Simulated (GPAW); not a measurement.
# Calculated records

**A carbon nanotube (3, 3); atoms of 3 repeats displaced at random: a series of junctions**

The cell holds 132 atoms: 132 C. Its edges and angles: a = 12.068 Å, b = 12.068 Å, c = 27.055 Å, α = 90.0°, β = 90.0°, γ = 90.0°. Regions: left lead, 48 atoms (48 C); channel, 36 atoms (36 C); right lead, 48 atoms (48 C). Vacuum lies along a and b. The structure is stacked along c, and the current runs across the ab planes.

| Quantity | Value |
| --- | --- |
| method | GPAW LCAO, PAW setups; Landauer transmission from Green's functions with principal layers (ASE), zero bias |
| program | GPAW 26.7.0 |
| settings of one run | displacement 0.02 Å, szp(dzp) basis, PBE, grid spacing 0.2 Å, smearing width 0.1 eV, energies (-2, 2, 0.05) eV, broadening 0.0001 eV, 15 k-points along the leads, period 7.37854 Å, temperature 500 K, bias (0.1, 0.2, 0.5, 1, 1.5, 2) V |
| cost | 6 runs, 65 min in all on 1 thread of Intel Xeon 6975P-C (Granite Rapids), shared host (the runs of this entry) |
| notes | The geometry was built from estimated bond lengths and not relaxed, so the numbers describe this model structure. The currents use the zero-bias T(E) throughout, which holds only while the bias is small against the distance to the nearest feature. |
| conductance, first and last member | 1.93 and 0.952 G₀ |
| largest and smallest | 1.93 and 0.952 G₀ |

As the r.m.s. displacement goes from 0.02 to 0.16 Å, the conductance goes from 1.93 to 0.952 G₀. The conductance falls at every step of the series.

[Hosts, paths, dates, database ids (printed as entryN), source tags and the programs' standing remarks are cut or masked in the printed files.]
